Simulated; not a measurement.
Records of electronic-structure calculations.

```
! title: Hf2TlPt, from a guessed structure to a relaxed one
! method: DFT, PBE, plane-wave PAW, files of the set soft_1, scalar-relativistic, no spin, cell and ions relaxed at zero pressure; PAW set soft_1 (and 1 further level or step)
! program: unnamed code
! settings of one run: cutoff 420 eV, 6×6×6 k-mesh, Fermi-Dirac occupations, smearing width 0.05 eV, PAW set soft 1
! cost: 2 runs, 84 s in all on 4 threads of Arm Neoverse V2, shared host (the runs of this entry)
! notes: Bands cross the Fermi level, so it is a metal or semimetal at this level. Spin-orbit coupling is left out, which can matter for elements this heavy. The runs have no spin, and magnetism wasn’t tested.
! space group, relaxed: P4/mmm
! conventional cell: a = 4.419, b = 4.419, c = 4.115 Å; α = 90.0°, β = 90.0°, γ = 90.0°
! volume per atom: 20.09 Å³ (guess 21.49)
CELL_PARAMETERS angstrom
-3.12457 3.12457 4.11491
3.12457 -3.12457 4.11491
3.12457 3.12457 -4.11491
ATOMIC_POSITIONS crystal
Tl 0.25000 0.75000 0.50000
Tl 0.75000 0.25000 0.50000
Pt 0.25000 0.25000 0.00000
Pt 0.75000 0.75000 0.00000
Hf 0.24999 0.25001 0.50000
Hf 0.75001 0.74999 0.50000
Hf 0.74999 0.24999 0.99999
Hf 0.25001 0.75001 0.00001
```

[Logs are printed without paths, hosts, clocks, repeated set-up lines and the standing remarks that a program may print on its own settings, such as how far it seeks lower states.]

[Hosts, paths, dates, database ids (printed as entryN), source tags and the programs' standing remarks are cut or masked in the printed files.]
